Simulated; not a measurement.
# hBN bilayer (AA') in a perpendicular field, part 2 of 3

Aim: how the hBN bilayer (AA') screens a field along its normal, and what the field does to its bands. A positive field points along +c.

Plane-wave DFT, PBE-D3(BJ), built-in PAW.

So far. Step 2 (Relaxing the slab): The lattice constant a goes from 2.512 to 2.508 Å.

## (3) Atoms held, field 0, start network

A sawtooth potential applies the field, turning back in the middle of the vacuum. With the dipole correction the typed value is the field outside the slab. The induced dipole is small, so the SCF threshold is tight.

The cell differs from the one that the last finished run ended in (c 37.400 → 21.348 Å).

input.yaml

```yaml
crystal:
  lattice:
    - [2.5078642818, 0.0, 0.0]
    - [-1.2539321409, 2.1718741773, 0.0]
    - [0.0, 0.0, 21.3479591703]
  atoms:
    - { symbol: "N", position: [0.6666666667, 0.3333333333, 0.4215859665] }
    - { symbol: B, position: [0.3333333333, 0.6666666667, 0.421655346] }
    - { symbol: "N", position: [0.3333333333, 0.6666666667, 0.5784140335] }
    - { symbol: B, position: [0.6666666667, 0.3333333333, 0.578344654] }
kpoints:
  mp_grid: { grid: [24, 24, 1] }
  band_path:
    path: [[0, 0, 0], [0.5, 0, 0], [0.33333333, 0.33333333, 0], [0, 0, 0]]
    npoints: 16
hamiltonian:
  xc: pbe
  dispersion: d3bj
scf:
  occupations: { method: fermi_dirac, width: 0.02585 }
  convergence: { dr2_threshold: 1.0e-10 }
efield:
  axis: 3
  dipole_correction: true
  ramp_position: 0.97
  ramp_width: 0.06
  amplitude: 0
output:
  dos: { projected: true, e_range: [-6, 5] }
  write_potential: true
  write_density: true
  volumetric_format: npy
  elf: true
```

Command:

```bash
dft run input.yaml --threads 2 --pin off --max-ram 4096MiB --backend cpu --events-out ev --progress --plain --runs-dir out
```

Numbers of over 12 decimals in the logs are rounded to 6 here.

The program printed:

```text
[...]
Crystal: 4 atoms, lattice volume = 116.277 Å³
Basis set: ecut = 420 eV, 2285 PW (Γ)
Bands: 12, of which v1, the nominal top of the filled ones, is band 8 counted from 1 (7 counted from 0)
Symmetry: 6 space group operations
k-points: 61 of 576 (time reversal used)
[...]
SCF iter   1: F=—  HF=-1085.254665 eV  |F-HF|=—  |Δ(HF+E_count)|=         —  Δρ=1.57e-3  dr2=2.33e-3  ethr=1.77e-3  p=0.000 e·Å  D=2.35e-14 V/Å  ΔV_dip=-0.00 eV  dr2_dipole=3.48e-10  V_vac-E_F(+/−)=3.35/3.35 eV  ⟨swp⟩=6.9  Hψ=5326  notcnv=0
efield: sawtooth ramp at fractional position 0.9700 (set: `efield.ramp_position`, or a place that a band, a saddle search or an elastic batch's reference lends), width 0.0600; the density the first Hamiltonian is built on has a dipole p = 0.000 e·Å; the dipole correction subtracts the counter field D = 2.35e-14 V/Å, which shifts the + side's vacuum level by -0.00 eV against the − side's; the planar-averaged density in the ramp window peaks in size at 3.1e-5 e/Å³
[...]
SCF iter   2: F=—  HF=-1085.256388 eV  |F-HF|=—  |Δ(HF+E_count)|=   1.72e-3  Δρ=7.92e-4  dr2=6.08e-4  ethr=1.46e-5  p=-0.000 e·Å  D=-1.65e-5 V/Å  ΔV_dip=0.00 eV  dr2_dipole=9.26e-10  V_vac-E_F(+/−)=3.54/3.54 eV  ⟨swp⟩=2.6  Hψ=1922  notcnv=0
[...]
SCF iter   9: F=-1085.256728 eV  HF=-1085.256728 eV  |F-HF|=1.09e-10  |Δ(HF+E_count)|=  1.79e-10  Δρ=9.14e-8  dr2=5.25e-12  ethr=1.00e-12  p=0.000 e·Å  D=2.66e-7 V/Å  ΔV_dip=-0.00 eV  dr2_dipole=2.07e-13  V_vac-E_F(+/−)=3.59/3.59 eV  ⟨swp⟩=1.0  Hψ=1997  notcnv=0
SCF 1 converged in 9 iterations: F = -1085.256728 eV  dr2 = 5.25e-12
[...]
NSCF: frozen V_eff on 49 k-points
efield: sawtooth ramp at fractional position 0.9700 (kept from the solve that this one continues, or follows in the run), width 0.0600; the density the first Hamiltonian is built on has a dipole p = 0.000 e·Å; the dipole correction subtracts the counter field D = 2.66e-7 V/Å, which shifts the + side's vacuum level by -0.00 eV against the − side's; the planar-averaged density in the ramp window peaks in size at 2.7e-7 e/Å³
[...]
SCF converged after 9 iterations
Free energy (F): -1085.256728 eV
[...]
Internal energy: -1085.256728 eV  (E = F + TS)
E sigma→0 (E₀):  -1085.256728 eV
Fermi energy:    -0.302610 eV
Dipole field:    D = -0.000001 V/Å  (p = -0.000000 e·Å, saw-weighted, corrected)
Work function:   Φ+ = 3.5931 eV   Φ− = 3.5932 eV
Levels:          The Fermi level and band energies are counted from a zero that moves with the ramp; work functions are not
[...]
--- Band table (eV; the first three rows and the last of 61) ---
  k-point 0: bands = [... 4 lower, -3.8972, -3.8972, -3.8807, -3.8807, 2.2540, 2.7469, 3.3962, 4.3491]
  k-point 1: bands = [... 4 lower, -4.0414, -4.0256, -3.9646, -3.9471, 2.3129, 2.8009, 3.4522, 4.4036]
  k-point 2: bands = [... 4 lower, -4.4540, -4.4396, -4.1555, -4.1366, 2.4860, 2.9618, 3.6195, 4.5660]
  k-point 60: bands = [... 4 lower, -9.7081, -9.7081, -2.5763, -2.5763, 2.1501, 2.1501, 8.8936, 10.6905]
```

Wall time 16 s (2 threads of Arm Neoverse N1, shared host); peak memory 0.42 GiB.

Numbers from this step:

```yaml
gap_on_the_k_mesh: 4.494 eV
dipole_along_the_normal: -3.45e-7 e·Å
gap_along_the_path: 4.481 eV
smallest_direct_gap_along_the_path: 4.676 eV
ionisation_energy_upper_face: 5.841 eV
electron_affinity_upper_face: 1.360 eV
gap_the_smaller_of_path_and_mesh: 4.481 eV
```

Running mean over a fixed 2.5 Å (it still follows the layers) of the planar mean; the ramp of the sawtooth is left out. Electron's electrostatic potential energy less the Fermi level against z:

z (Å), electron's electrostatic potential energy less the Fermi level (eV) and a bar from the least value:
```
      3.0       3.59 ##############################
      3.5       3.59 ##############################
      4.0       3.59 ##############################
      4.5       3.59 ##############################
      5.0       3.59 ##############################
      5.5       3.59 ##############################
      6.0       3.57 ##############################
      6.5       3.48 ##############################
      7.0       2.97 ############################
      7.5       0.16 #####################
      8.0      -5.27 ########
      8.5      -7.89 #
      9.0      -8.30 
      9.5      -7.95 #
     10.0      -5.47 #######
     10.5      -0.93 ###################
     11.0      -2.11 ################
     11.5      -6.62 ####
     12.0      -8.16 
     12.5      -8.26 
     13.0      -7.49 ##
     13.5      -3.68 ############
     14.0       1.45 #########################
     14.5       3.22 #############################
     15.0       3.53 ##############################
     15.5       3.58 ##############################
     16.0       3.59 ##############################
     16.5       3.59 ##############################
     17.0       3.59 ##############################
     17.5       3.59 ##############################
     18.0       3.59 ##############################
```

The density of states has structure finer than the step of the table below, so its rows give means over 0.5 eV, whole bins alone (the curve runs from -6 to 4.23 eV). Peaks (eV: height): -5.83: 2.42, -5.50: 2.31, -5.17: 2.27, 2.44: 4.13, 2.93: 2.52.

The density of states by energy, zero at the Fermi level of the run, which the smearing sets inside the gap; means over each step:

energy (eV), density of states (states/eV a cell) and a bar:
```
     -5.5       1.60 ##############################
     -5.0       1.60 #############################
     -4.5       1.44 ###########################
     -4.0       1.45 ###########################
     -3.5       1.28 ########################
     -3.0       1.18 ######################
     -2.5       0.74 ##############
     -2.0       0.00 
     -1.5       0.00 
     -1.0       0.00 
     -0.5       0.00 
      0.0       0.00 
      0.5       0.00 
      1.0       0.00 
      1.5       0.00 
      2.0       0.00 
      2.5       1.23 #######################
      3.0       1.63 ##############################
      3.5       1.31 ########################
```

Projected DOS per atom over height of the atomic layer and energy from the Fermi level. Layers: BN BN from below.

Ten even steps from '_' (0.000 states/eV) to '@' (0.435 states/eV), each cell a mean:
```
====
++++
####
####
....
____
____
____
____
____
____
____
____
____
====
****
####
%%%%
%%%%
%%%%
%%%%
@@@@
```
Columns: height of the atomic layer (Å) from 9.00 to 12.3; rows upwards: energy from the Fermi level (eV) from -5.96 to 4.21.

The electronic bands at the labelled points (eV, zero at the Fermi level of the run, which the smearing sets inside the gap):

| point | band 5 | band 6 | band 7 | band 8 | band 9 | band 10 | band 11 | band 12 |
| --- | --- | --- | --- | --- | --- | --- | --- | --- |
| Γ | -3.59 | -3.59 | -3.58 | -3.58 | 2.56 | 3.05 | 3.70 | 4.65 |
| halfway | -6.37 | -5.45 | -5.21 | -5.18 | 4.49 | 4.84 | 5.65 | 6.09 |
| M | -6.39 | -6.36 | -3.41 | -2.92 | 2.23 | 2.89 | 7.38 | 7.61 |
| halfway | -7.74 | -7.70 | -3.01 | -2.60 | 2.37 | 2.84 | 9.17 | 9.60 |
| K | -9.41 | -9.41 | -2.27 | -2.27 | 2.45 | 2.45 | 9.20 | 10.99 |
| halfway | -6.18 | -6.15 | -5.86 | -4.98 | 5.15 | 5.25 | 5.83 | 6.36 |
| Γ | -3.59 | -3.59 | -3.58 | -3.58 | 2.56 | 3.05 | 3.70 | 4.65 |

The electronic bands as a text plot (rows in eV, shown from -10.2 to 4.7 only):

```
    4.3 |+   +++++++  +++                       +++   +++++++   +
    3.7 |++++++++       ++                     ++        +++ ++++
    3.1 |+++++++         ++++++++++++       ++++          +++++++
    2.5 |+++              +++++++++++++++++++                ++++
    1.9 |
    1.2 |
    0.6 |
    0.0 |
   -0.6 |
   -1.2 |
   -1.9 |
   -2.5 |                        **************
   -3.1 |                 ***********        ***
   -3.7 |****           *****                  ****         *****
   -4.4 |   *****     ****                      *  *      ***
   -5.0 |    ** ********                         ** ** *****
   -5.6 |      * *******                           *******
   -6.2 |      **  ** *********                     ********
   -6.8 |****** ***            ***                 *  ****  *****
   -7.5 |   ****   *              **            *** **    ***
   -8.1 |***        *               *          *             ****
   -8.7 |            *               **     ***  ***
   -9.3 |             **               *****    *
   -9.9 |               *              *********
         Γ                   M           K                      Γ
```

Electrostatic potential energy in the ca plane at fractional y = 0.333, with atoms of N and B within 0.2 Å of it. With pseudopotentials it is smooth inside the atoms' cores, unlike the true potential.

Values in eV, 5 rows by 16 columns, each cell a mean:
```
  3   3   3   3   3   3   3 -11 -20   2  -3 -28  -2   3   3   3
  3   3   3   3   3   3   3 -21 -32   2  -7 -44  -5   3   3   3
  3   3   3   3   3   3   3 -10 -19   2  -2 -26  -2   3   3   3
  3   3   3   3   3   3   3  -4  -7   2   1  -8   1   3   3   3
  3   3   3   3   3   3   3  -3  -6   2   1  -7   1   3   3   3
```
Columns run along c (16.0 Å, from fractional 0.05 to 0.80 of the cell; values clipped at the 3rd and 97th percentile), rows up along a (2.5 Å). Atoms in or near the plane, at fractional coordinates: N at (0.42, 0.67), B at (0.58, 0.67).

Valence density in the ca plane at fractional y = 0.333, with atoms of N and B within 0.2 Å of it. It is the smooth field of the valence electrons, not physical close to the nuclei.

Values in e/Å³, 5 rows by 16 columns, each cell a mean:
```
0.0 0.0 0.0 0.0 0.0 0.0 0.0 1.0 1.6 0.1 0.2 0.8 0.2 0.0 0.0 0.0
0.0 0.0 0.0 0.0 0.0 0.0 0.0 1.6 2.4 0.1 0.2 0.5 0.2 0.0 0.0 0.0
0.0 0.0 0.0 0.0 0.0 0.0 0.0 1.0 1.5 0.1 0.2 0.8 0.2 0.0 0.0 0.0
0.0 0.0 0.0 0.0 0.0 0.0 0.0 0.4 0.5 0.1 0.2 0.9 0.2 0.0 0.0 0.0
0.0 0.0 0.0 0.0 0.0 0.0 0.0 0.4 0.5 0.1 0.2 0.8 0.2 0.0 0.0 0.0
```
Columns run along c (16.0 Å, from fractional 0.05 to 0.80 of the cell), rows up along a (2.5 Å). Atoms in or near the plane, at fractional coordinates: N at (0.42, 0.67), B at (0.58, 0.67).

ELF in the ca plane at fractional y = 0.333, with atoms of N and B within 0.2 Å of it. It is the smooth field of the valence electrons, not physical close to the nuclei.

Ten even steps from '0' (0.00) to '9' (0.81), each cell a mean:
```
00000000000000000136999984002578763100000000
00000000000000000258975896102332243100000000
00000000000000000258951796102310032100000000
00000000000000000247987995102444453100000000
00000000000000000136899974003688863100000000
00000000000000000013567641003688864100000000
00000000000000000002344431003688864100000000
00000000000000000013678752003689864100000000
```
Columns run along c (16.0 Å, from fractional 0.05 to 0.80 of the cell), rows up along a (2.5 Å). Atoms in or near the plane, at fractional coordinates: N at (0.42, 0.67), B at (0.58, 0.67).

The gap is 4.48 eV, with the valence edge 5.84 eV and the conduction edge 1.36 eV under the upper vacuum level.

## (4) Atoms held, field 0.05 V/Å

input.yaml: that of step 3 with these lines changed.

```diff
@@ -26,5 +26,4 @@
   ramp_width: 0.06
-  amplitude: 0
+  amplitude: 0.05
 output:
-  dos: { projected: true, e_range: [-6, 5] }
   write_potential: true
@@ -32,2 +31 @@
   volumetric_format: npy
-  elf: true
```

The program printed:

```text
[...]
Crystal: 4 atoms, lattice volume = 116.277 Å³
Basis set: ecut = 420 eV, 2285 PW (Γ)
Bands: 12, of which v1, the nominal top of the filled ones, is band 8 counted from 1 (7 counted from 0)
Symmetry: 6 space group operations
k-points: 61 of 576 (time reversal used)
[...]
--- Band table (eV; the first three rows and the last of 61) ---
  k-point 0: bands = [... 4 lower, -3.9218, -3.9218, -3.8563, -3.8563, 2.2296, 2.7596, 3.3476, 4.3950]
  k-point 1: bands = [... 4 lower, -4.0662, -4.0009, -3.9888, -3.9230, 2.2882, 2.8140, 3.4035, 4.4496]
  k-point 2: bands = [... 4 lower, -4.4794, -4.4144, -4.1791, -4.1130, 2.4605, 2.9759, 3.5703, 4.6121]
  k-point 60: bands = [... 4 lower, -9.7399, -9.6765, -2.6078, -2.5449, 2.1183, 2.1818, 8.8928, 10.6888]
[key lines of the parts left out:]
SCF converged after 11 iterations
Free energy (F): -1085.256884 eV
Fermi energy:    -0.299950 eV
Dipole field:    D = 0.009746 V/Å  (p = 0.006262 e·Å, saw-weighted, corrected)
```

Run time: 17 s. Hardware: 2 threads; peak memory 0.4 GiB.

The dipole is 0.00626 e·Å, and the gap 4.469 eV.

## (5) Atoms held, field -0.05 V/Å

input.yaml: that of step 4 with these lines changed.

```diff
@@ -26,3 +26,3 @@
   ramp_width: 0.06
-  amplitude: 0.05
+  amplitude: -0.05
 output:
```

The program printed:

```text
[...]
Crystal: 4 atoms, lattice volume = 116.277 Å³
Basis set: ecut = 420 eV, 2285 PW (Γ)
Bands: 12, of which v1, the nominal top of the filled ones, is band 8 counted from 1 (7 counted from 0)
Symmetry: 6 space group operations
k-points: 61 of 576 (time reversal used)
[...]
--- Band table (eV; the first three rows and the last of 61) ---
  k-point 0: bands = [... 4 lower, -3.9218, -3.9218, -3.8563, -3.8563, 2.2296, 2.7596, 3.3476, 4.3950]
  k-point 1: bands = [... 4 lower, -4.0662, -4.0009, -3.9888, -3.9230, 2.2882, 2.8140, 3.4035, 4.4496]
  k-point 2: bands = [... 4 lower, -4.4794, -4.4144, -4.1791, -4.1130, 2.4605, 2.9759, 3.5703, 4.6121]
  k-point 60: bands = [... 4 lower, -9.7399, -9.6765, -2.6078, -2.5449, 2.1183, 2.1818, 8.8928, 10.6888]
[key lines of the parts left out:]
SCF converged after 11 iterations
Free energy (F): -1085.256884 eV
Fermi energy:    -0.299949 eV
Dipole field:    D = -0.009745 V/Å  (p = -0.006262 e·Å, saw-weighted, corrected)
```

Elapsed: 17 s, on 2 threads; peak memory 0.4 GiB.

The dipole is -0.00626 e·Å, and the gap 4.469 eV.

## (6) Atoms held, field 0.1 V/Å

input.yaml: that of step 5 with these lines changed.

```diff
@@ -24,5 +24,5 @@
   dipole_correction: true
-  ramp_position: 0.97
-  ramp_width: 0.06
-  amplitude: -0.05
+  ramp_position: 0.9315
+  ramp_width: 0.1369
+  amplitude: 0.1
 output:
```

The program printed:

```text
[...]
Crystal: 4 atoms, lattice volume = 116.277 Å³
Basis set: ecut = 420 eV, 2285 PW (Γ)
Bands: 12, of which v1, the nominal top of the filled ones, is band 8 counted from 1 (7 counted from 0)
Symmetry: 6 space group operations
k-points: 61 of 576 (time reversal used)
[...]
--- Band table (eV; the first three rows and the last of 61) ---
  k-point 0: bands = [... 4 lower, -3.9530, -3.9530, -3.8253, -3.8253, 2.1641, 2.7888, 3.2593, 4.4688]
  k-point 1: bands = [... 4 lower, -4.0975, -4.0200, -3.9698, -3.8921, 2.2221, 2.8442, 3.3147, 4.5234]
  k-point 2: bands = [... 4 lower, -4.5108, -4.3833, -4.2103, -4.0821, 2.3930, 3.0084, 3.4803, 4.6862]
  k-point 60: bands = [... 4 lower, -9.7717, -9.6449, -2.6393, -2.5136, 2.0865, 2.2134, 8.8908, 10.6836]
[key lines of the parts left out:]
SCF converged after 12 iterations
Free energy (F): -1085.257354 eV
Fermi energy:    -0.293366 eV
Dipole field:    D = 0.019491 V/Å  (p = 0.012525 e·Å, saw-weighted, corrected)
```

Elapsed: 18 s, on 2 threads; peak memory 0.41 GiB; 34 s of CPU time.

The dipole is 0.0125 e·Å, and the gap 4.438 eV.

## (7) Atoms held, field -0.1 V/Å

input.yaml: that of step 6 with these lines changed.

```diff
@@ -26,3 +26,3 @@
   ramp_width: 0.1369
-  amplitude: 0.1
+  amplitude: -0.1
 output:
```

The program printed:

```text
[...]
Crystal: 4 atoms, lattice volume = 116.277 Å³
Basis set: ecut = 420 eV, 2285 PW (Γ)
Bands: 12, of which v1, the nominal top of the filled ones, is band 8 counted from 1 (7 counted from 0)
Symmetry: 6 space group operations
k-points: 61 of 576 (time reversal used)
[...]
--- Band table (eV; the first three rows and the last of 61) ---
  k-point 0: bands = [... 4 lower, -3.9532, -3.9532, -3.8254, -3.8254, 2.1640, 2.7886, 3.2595, 4.4689]
  k-point 1: bands = [... 4 lower, -4.0977, -4.0201, -3.9700, -3.8922, 2.2220, 2.8440, 3.3149, 4.5235]
  k-point 2: bands = [... 4 lower, -4.5109, -4.3834, -4.2104, -4.0823, 2.3929, 3.0083, 3.4805, 4.6863]
  k-point 60: bands = [... 4 lower, -9.7719, -9.6451, -2.6395, -2.5137, 2.0863, 2.2132, 8.8906, 10.6834]
[key lines of the parts left out:]
SCF converged after 12 iterations
Free energy (F): -1085.257354 eV
Fermi energy:    -0.293538 eV
Dipole field:    D = -0.019491 V/Å  (p = -0.012525 e·Å, saw-weighted, corrected)
```

Run time: 17 s. Hardware: 2 threads; peak memory 0.4 GiB; 34 s of CPU time.

The dipole is -0.0125 e·Å, and the gap 4.438 eV.

## (8) Single point, field 0.2 V/Å

input.yaml: that of step 7 with these lines changed.

```diff
@@ -26,3 +26,3 @@
   ramp_width: 0.1369
-  amplitude: -0.1
+  amplitude: 0.2
 output:
```

The program printed:

```text
[...]
Crystal: 4 atoms, lattice volume = 116.277 Å³
Basis set: ecut = 420 eV, 2285 PW (Γ)
Bands: 12, of which v1, the nominal top of the filled ones, is band 8 counted from 1 (7 counted from 0)
Symmetry: 6 space group operations
k-points: 61 of 576 (time reversal used)
[...]
--- Band table (eV; the first three rows and the last of 61) ---
  k-point 0: bands = [... 4 lower, -4.0168, -4.0168, -3.7629, -3.7629, 1.9514, 2.7532, 3.0894, 4.4667]
  k-point 1: bands = [... 4 lower, -4.1613, -4.0837, -3.9075, -3.8298, 2.0082, 2.8108, 3.1438, 4.5217]
  k-point 2: bands = [... 4 lower, -4.5746, -4.3209, -4.2740, -4.0199, 2.1766, 2.9811, 3.3056, 4.6838]
  k-point 60: bands = [... 4 lower, -9.8358, -9.5823, -2.7030, -2.4515, 2.0224, 2.2761, 8.8821, 10.6628]
[key lines of the parts left out:]
SCF converged after 12 iterations
Free energy (F): -1085.259233 eV
Fermi energy:    -0.278167 eV
Dipole field:    D = 0.038988 V/Å  (p = 0.025053 e·Å, saw-weighted, corrected)
```

Run time: 17 s. Hardware: 2 threads; peak memory 0.4 GiB.

The dipole is 0.0251 e·Å, and the gap 4.357 eV.

## (9) Atoms held, field -0.2 V/Å

input.yaml: that of step 8 with these lines changed.

```diff
@@ -26,3 +26,3 @@
   ramp_width: 0.1369
-  amplitude: 0.2
+  amplitude: -0.2
 output:
```

The program printed:

```text
[...]
Crystal: 4 atoms, lattice volume = 116.277 Å³
Basis set: ecut = 420 eV, 2285 PW (Γ)
Bands: 12, of which v1, the nominal top of the filled ones, is band 8 counted from 1 (7 counted from 0)
Symmetry: 6 space group operations
k-points: 61 of 576 (time reversal used)
[...]
--- Band table (eV; the first three rows and the last of 61) ---
  k-point 0: bands = [... 4 lower, -4.0172, -4.0172, -3.7633, -3.7633, 1.9511, 2.7532, 3.0894, 4.4671]
  k-point 1: bands = [... 4 lower, -4.1617, -4.0841, -3.9079, -3.8301, 2.0079, 2.8108, 3.1438, 4.5220]
  k-point 2: bands = [... 4 lower, -4.5749, -4.3213, -4.2743, -4.0203, 2.1763, 2.9811, 3.3057, 4.6841]
  k-point 60: bands = [... 4 lower, -9.8361, -9.5826, -2.7033, -2.4518, 2.0220, 2.2757, 8.8818, 10.6625]
[key lines of the parts left out:]
SCF converged after 12 iterations
Free energy (F): -1085.259233 eV
Fermi energy:    -0.278510 eV
Dipole field:    D = -0.038988 V/Å  (p = -0.025053 e·Å, saw-weighted, corrected)
```

Elapsed: 17 s, on 2 threads; peak memory 0.4 GiB; 33 s of CPU time.

The dipole is -0.0251 e·Å, and the gap 4.357 eV.

[end of part 2 of 3]

[Logs are printed without paths, hosts, clocks, repeated set-up lines and the standing remarks that a program may print on its own settings, such as how far it seeks lower states.]

[Hosts, paths, dates, database ids (printed as entryN), source tags and the programs' standing remarks are cut or masked in the printed files.]

[Maps of the electrostatic potential energy from the program leave out the sawtooth potential of an applied field or a dipole correction, so their vacuum need not be flat; planar profiles and work functions include it.]
